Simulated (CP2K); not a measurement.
# Inner-shell spectrum of trimethylphosphine oxide

Wanted: line positions and strengths at the C K edge of trimethylphosphine oxide.

Method: linear-response TDDFT with core-valence separation, all-electron GAPW, in CP2K 2026.2.

Report form: the programs' logs are mostly left out.

**1. The starting structure**

Bond lengths: C1–P2 1.781 Å, P2–C3 1.781 Å, P2–C4 1.781 Å, P2–O5 1.501 Å, C1–H6 1.094 Å, C1–H7 1.094 Å, C1–H8 1.093 Å, C3–H9 1.094 Å, C3–H10 1.094 Å, C3–H11 1.094 Å, C4–H12 1.094 Å, C4–H13 1.094 Å, C4–H14 1.094 Å. Angles: C1–P2–C3 105.7°, C1–P2–C4 105.7°, C1–P2–O5 113.0°, C3–P2–C4 105.7°, C3–P2–O5 113.0°, C4–P2–O5 113.0°, P2–C1–H6 110.9°, P2–C1–H7 110.5°, P2–C1–H8 110.5°, H6–C1–H7 108.2°, H6–C1–H8 108.2°, H7–C1–H8 108.3°, P2–C3–H9 110.5°, P2–C3–H10 110.9°.

**2. Geometry**

The start structure is a rough guess, built from the bonding pattern.

run.inp

```
&GLOBAL
  PROJECT mol
  RUN_TYPE GEO_OPT
  PRINT_LEVEL LOW
  PREFERRED_DIAG_LIBRARY SCALAPACK
&END GLOBAL
&MOTION
  &GEO_OPT
    OPTIMIZER BFGS
    MAX_ITER 60
    MAX_FORCE 6.0E-4
    MAX_DR 6.0E-3
    RMS_DR 3.0E-3
  &END GEO_OPT
&END MOTION
&FORCE_EVAL
  &DFT
    BASIS_SET_FILE_NAME BASIS_MOLOPT_UZH
    POTENTIAL_FILE_NAME POTENTIAL_UZH
    CHARGE 0
    &MGRID
      CUTOFF 320
      REL_CUTOFF 40
    &END MGRID
    &SCF
      EPS_SCF 1.0E-6
      MAX_SCF 60
    &END SCF
    &XC
      &XC_FUNCTIONAL PBE
      &END XC_FUNCTIONAL
    &END XC
  &END DFT
  &SUBSYS
    &CELL
      ABC 12 12 12
      PERIODIC XYZ
    &END CELL
    &TOPOLOGY
      &CENTER_COORDINATES
      &END CENTER_COORDINATES
    &END TOPOLOGY
    &COORD
      C     1.596100    0.091400   -0.380000
      P     0.099800   -0.195100    0.542200
      C    -0.862600   -1.328200   -0.438200
      C    -0.790000    1.347200    0.511000
      O     0.356000   -0.695800    1.934100
      H     1.370600    0.454700   -1.386600
      H     2.218600    0.837700    0.121500
      H     2.173200   -0.832900   -0.471200
      H    -1.837300   -1.504100    0.025400
      H    -1.028800   -0.930700   -1.443500
      H    -0.347400   -2.288300   -0.530900
      H    -0.957900    1.680200   -0.517200
      H    -0.227500    2.125100    1.034800
      H    -1.762800    1.238600    0.998500
    &END COORD
    &KIND C
      BASIS_SET TZV2P-MOLOPT-PBE-GTH-q4
      POTENTIAL GTH-PBE-q4
    &END KIND
    &KIND P
      BASIS_SET TZV2P-MOLOPT-PBE-GTH-q5
      POTENTIAL GTH-PBE-q5
    &END KIND
    &KIND O
      BASIS_SET TZV2P-MOLOPT-PBE-GTH-q6
      POTENTIAL GTH-PBE-q6
    &END KIND
    &KIND H
      BASIS_SET TZV2P-MOLOPT-PBE-GTH-q1
      POTENTIAL GTH-PBE-q1
    &END KIND
  &END SUBSYS
&END FORCE_EVAL
```

Started as:

```sh
> OMP_NUM_THREADS=2 cp2k.psmp -i run.inp -o run.out
```

It took 5.2 min on 2 threads of Intel Xeon 6975P-C (Granite Rapids), shared host; peak memory 0.98 GiB.

The optimisation converged. Bond lengths (Å): C1–P2 1.818, P2–C3 1.818, P2–C4 1.820, P2–O5 1.491, C–H 1.098.

**3. C K edge, PBEh(45%), aug-cc-pVDZ**

One atom of each bonding pattern is excited: C1 (bonded to P and 3 H), counted 3 times.

run.inp

```
&GLOBAL
  PROJECT mol
  RUN_TYPE ENERGY
  PRINT_LEVEL LOW
  PREFERRED_DIAG_LIBRARY SCALAPACK
&END GLOBAL
&FORCE_EVAL
  &DFT
    BASIS_SET_FILE_NAME EMSL_BASIS_SETS
    POTENTIAL_FILE_NAME POTENTIAL
    AUTO_BASIS RI_XAS MEDIUM
    CHARGE 0
    &MGRID
      CUTOFF 300
      REL_CUTOFF 50
      NGRIDS 5
    &END MGRID
    &QS
      METHOD GAPW
    &END QS
    &POISSON
      PERIODIC NONE
      PSOLVER WAVELET
    &END POISSON
    &SCF
      SCF_GUESS ATOMIC
      EPS_SCF 1.0E-07
      MAX_SCF 60
    &END SCF
    &XC
      &XC_FUNCTIONAL
        &HYB_GGA_XC_PBEH
          _BETA 0.45
        &END HYB_GGA_XC_PBEH
      &END XC_FUNCTIONAL
      &HF
        FRACTION 0.45
        &MEMORY
          MAX_MEMORY 6000
        &END MEMORY
      &END HF
    &END XC
    &XAS_TDP
      &DONOR_STATES
        DEFINE_EXCITED BY_INDEX
        ATOM_LIST 1
        STATE_TYPES 1s
        N_SEARCH 9
        LOCALIZE
      &END DONOR_STATES
      TAMM_DANCOFF T
      N_EXCITED 30
      GRID C 150 200
      &KERNEL
        RI_REGION 3
        &XC_FUNCTIONAL
          &HYB_GGA_XC_PBEH
            _BETA 0.45
          &END HYB_GGA_XC_PBEH
        &END XC_FUNCTIONAL
        &EXACT_EXCHANGE
          FRACTION 0.45
        &END EXACT_EXCHANGE
      &END KERNEL
    &END XAS_TDP
    &LOCALIZE
    &END LOCALIZE
  &END DFT
  &SUBSYS
    &CELL
      ABC 13 13 13
      PERIODIC NONE
    &END CELL
    &TOPOLOGY
      &CENTER_COORDINATES
      &END CENTER_COORDINATES
    &END TOPOLOGY
    &COORD
      C     1.617013    0.089360   -0.382226
      P     0.096649   -0.192892    0.573372
      C    -0.869452   -1.351267   -0.441980
      C    -0.809899    1.381705    0.476064
      O     0.338020   -0.667679    1.965857
      H     1.407248    0.444372   -1.400545
      H     2.235593    0.830548    0.140359
      H     2.178222   -0.852659   -0.436829
      H    -1.839062   -1.529465    0.040684
      H    -1.033975   -0.970614   -1.459275
      H    -0.329320   -2.305484   -0.496701
      H    -0.969330    1.704273   -0.561953
      H    -0.239669    2.153280    1.010208
      H    -1.782037    1.266522    0.972964
    &END COORD
    &KIND C
      BASIS_SET aug-cc-pVDZ
      POTENTIAL ALL
    &END KIND
    &KIND P
      BASIS_SET aug-cc-pVDZ
      POTENTIAL ALL
    &END KIND
    &KIND O
      BASIS_SET aug-cc-pVDZ
      POTENTIAL ALL
    &END KIND
    &KIND H
      BASIS_SET aug-cc-pVDZ
      POTENTIAL ALL
    &END KIND
  &END SUBSYS
&END FORCE_EVAL
```

Run time: 82 s. Hardware: 2 threads; peak memory 2.1 GiB; 2.3 min of CPU time.

200 basis functions. The leading line of an atom is its first one with 35 % of the strongest within 2.5 eV of its lowest line over the strength cut. The first lines with a strength over 0.0015, states within 0.01 eV together:

| atom | energy (eV) | states | strength, one atom |
| --- | --- | --- | --- |
| C1 (bonded to P and 3 H), 3 alike | 283.76 | 1 | 0.0063 |
|  | 284.51 | 1 | 0.0189 |
|  | 284.67 | 1 | 0.0216 |
|  | 285.14 | 1 | 0.0016 |
|  | 285.22 | 1 | 0.0199 |
|  | 286.00 | 1 | 0.0027 |
|  | 286.11 | 1 | 0.0022 |

On this uncorrected scale the thresholds (GW2X ionisation energy less its shift, from the run below) lie at C1 286.1 eV; lines above them are discretised continuum.

Broadened with Gaussians of full width 0.5 eV, alike atoms added (oscillator strength per eV; rows of zeros left out):

| E (eV) | sum |
| --- | --- |
| 283.25 | 0.002 |
| 283.50 | 0.016 |
| 283.75 | 0.035 |
| 284.00 | 0.026 |
| 284.25 | 0.071 |
| 284.50 | 0.196 |
| 284.75 | 0.180 |
| 285.00 | 0.119 |
| 285.25 | 0.129 |
| 285.50 | 0.058 |
| 285.75 | 0.023 |
| 286.00 | 0.034 |
| 286.25 | 0.046 |
| 286.50 | 0.100 |
| 286.75 | 0.135 |
| 287.00 | 0.107 |
| 287.25 | 0.106 |
| 287.50 | 0.088 |
| 287.75 | 0.066 |
| 288.00 | 0.058 |
| 288.25 | 0.025 |
| 288.50 | 0.028 |
| 288.75 | 0.040 |
| 289.00 | 0.022 |
| 289.25 | 0.007 |

**4. GW2X correction, C K edge**

Changed: GW2X switched on. The orbitals of the earlier run with this functional and basis are copied in, so most of the SCF is skipped.

Edit run.inp of step 3 so:

```diff
@@ -25,3 +25,3 @@
     &SCF
-      SCF_GUESS ATOMIC
+      SCF_GUESS RESTART
       EPS_SCF 1.0E-07
@@ -64,2 +64,4 @@
       &END KERNEL
+      &GW2X
+      &END GW2X
     &END XAS_TDP
```

Elapsed: 27 s, on 2 threads; peak memory 2.1 GiB; 46 s of CPU time.

The closing ENERGY line (-534.486 Ha) differs from the SCF total energy (-536.063 Ha); it is printed after the GW2X step and isn't used here.

Against PBEh(45%) in aug-cc-pVDZ, the leading line moves by +6.05 eV, to 290.56 eV.

| atom | GW2X shift (eV) | core ionisation energy (eV) | leading line (eV) | term value (eV) |
| --- | --- | --- | --- | --- |
| C1 | 6.04 | 292.12 | 290.56 | 1.56 |

**5. Another functional, C K edge**

Changed: functional from PBEh(45%) to PBE0.

Edit run.inp of step 3 so:

```diff
@@ -32,3 +32,2 @@
         &HYB_GGA_XC_PBEH
-          _BETA 0.45
         &END HYB_GGA_XC_PBEH
@@ -36,3 +35,3 @@
       &HF
-        FRACTION 0.45
+        FRACTION 0.25
         &MEMORY
@@ -57,3 +56,2 @@
           &HYB_GGA_XC_PBEH
-            _BETA 0.45
           &END HYB_GGA_XC_PBEH
@@ -61,3 +59,3 @@
         &EXACT_EXCHANGE
-          FRACTION 0.45
+          FRACTION 0.25
         &END EXACT_EXCHANGE
```

Elapsed: 73 s, on 2 threads; peak memory 2.1 GiB.

For C1 the rule picks another line of the list in the two runs, so no shift is given.

**6. Another basis, C K edge**

Changed: basis from aug-cc-pVDZ to 6-311G**.

Edit run.inp of step 3 so:

```diff
@@ -94,3 +94,3 @@
     &KIND C
-      BASIS_SET aug-cc-pVDZ
+      BASIS_SET 6-311G**
       POTENTIAL ALL
@@ -98,3 +98,3 @@
     &KIND P
-      BASIS_SET aug-cc-pVDZ
+      BASIS_SET 6-311G**
       POTENTIAL ALL
@@ -102,3 +102,3 @@
     &KIND O
-      BASIS_SET aug-cc-pVDZ
+      BASIS_SET 6-311G**
       POTENTIAL ALL
@@ -106,3 +106,3 @@
     &KIND H
-      BASIS_SET aug-cc-pVDZ
+      BASIS_SET 6-311G**
       POTENTIAL ALL
```

Run time: 51 s. Hardware: 2 threads; peak memory 1.5 GiB; 81 s of CPU time.

For C1 the rule picks another line of the list in the two runs, so no shift is given.

| atom | energy (eV) | states | strength, one atom |
| --- | --- | --- | --- |
| C1 (bonded to P and 3 H), 3 alike | 284.06 | 1 | 0.0123 |
|  | 284.63 | 1 | 0.0251 |
|  | 284.83 | 1 | 0.0326 |
|  | 285.53 | 1 | 0.0318 |

**7. Full TDDFT, C K edge**

Changed: the Tamm–Dancoff approximation dropped. The orbitals of the earlier run with this functional and basis are copied in, so most of the SCF is skipped.

Edit run.inp of step 3 so:

```diff
@@ -25,3 +25,3 @@
     &SCF
-      SCF_GUESS ATOMIC
+      SCF_GUESS RESTART
       EPS_SCF 1.0E-07
@@ -50,3 +50,3 @@
       &END DONOR_STATES
-      TAMM_DANCOFF T
+      TAMM_DANCOFF F
       N_EXCITED 30
```

The job ended after 27 s (2 threads; peak memory 2.1 GiB; 46 s of CPU time).

Against PBEh(45%) in aug-cc-pVDZ, the leading lines stay where they were.

**8. The C K edge level by level**

| level | exact exchange (%) | C1 (eV) |
| --- | --- | --- |
| PBE0 | 25 | 277.23 |
| PBEh(45%) | 45 | 284.51* |
| PBEh(45%) + GW2X | 45 | 290.56* |

Leading lines; a star marks one with a weaker line over the strength cut below it.

**9. Summary of results**

| Property | Result |
| --- | --- |
| C 1s ionisation energy, PBEh(45%) + GW2X | C1 292.12 eV |
| C K edge, leading lines, PBEh(45%) + GW2X | C1 290.56 eV |

Lines are vertical, at one geometry, with no vibrational structure. GW2X ionisation energies and lines can be off by 1 to 2 eV either way, and a good line position may hide errors that cancel. These values hold no scalar relativity, about 0.1 eV for C 1s. Rydberg lines, and the discretised continuum above threshold, depend on the basis and the box.

[Logs are printed without paths, hosts, clocks, repeated set-up lines and the standing remarks that a program may print on its own settings, such as how far it seeks lower states.]

[Hosts, paths, dates, database ids (printed as entryN), source tags and the programs' standing remarks are cut or masked in the printed files.]
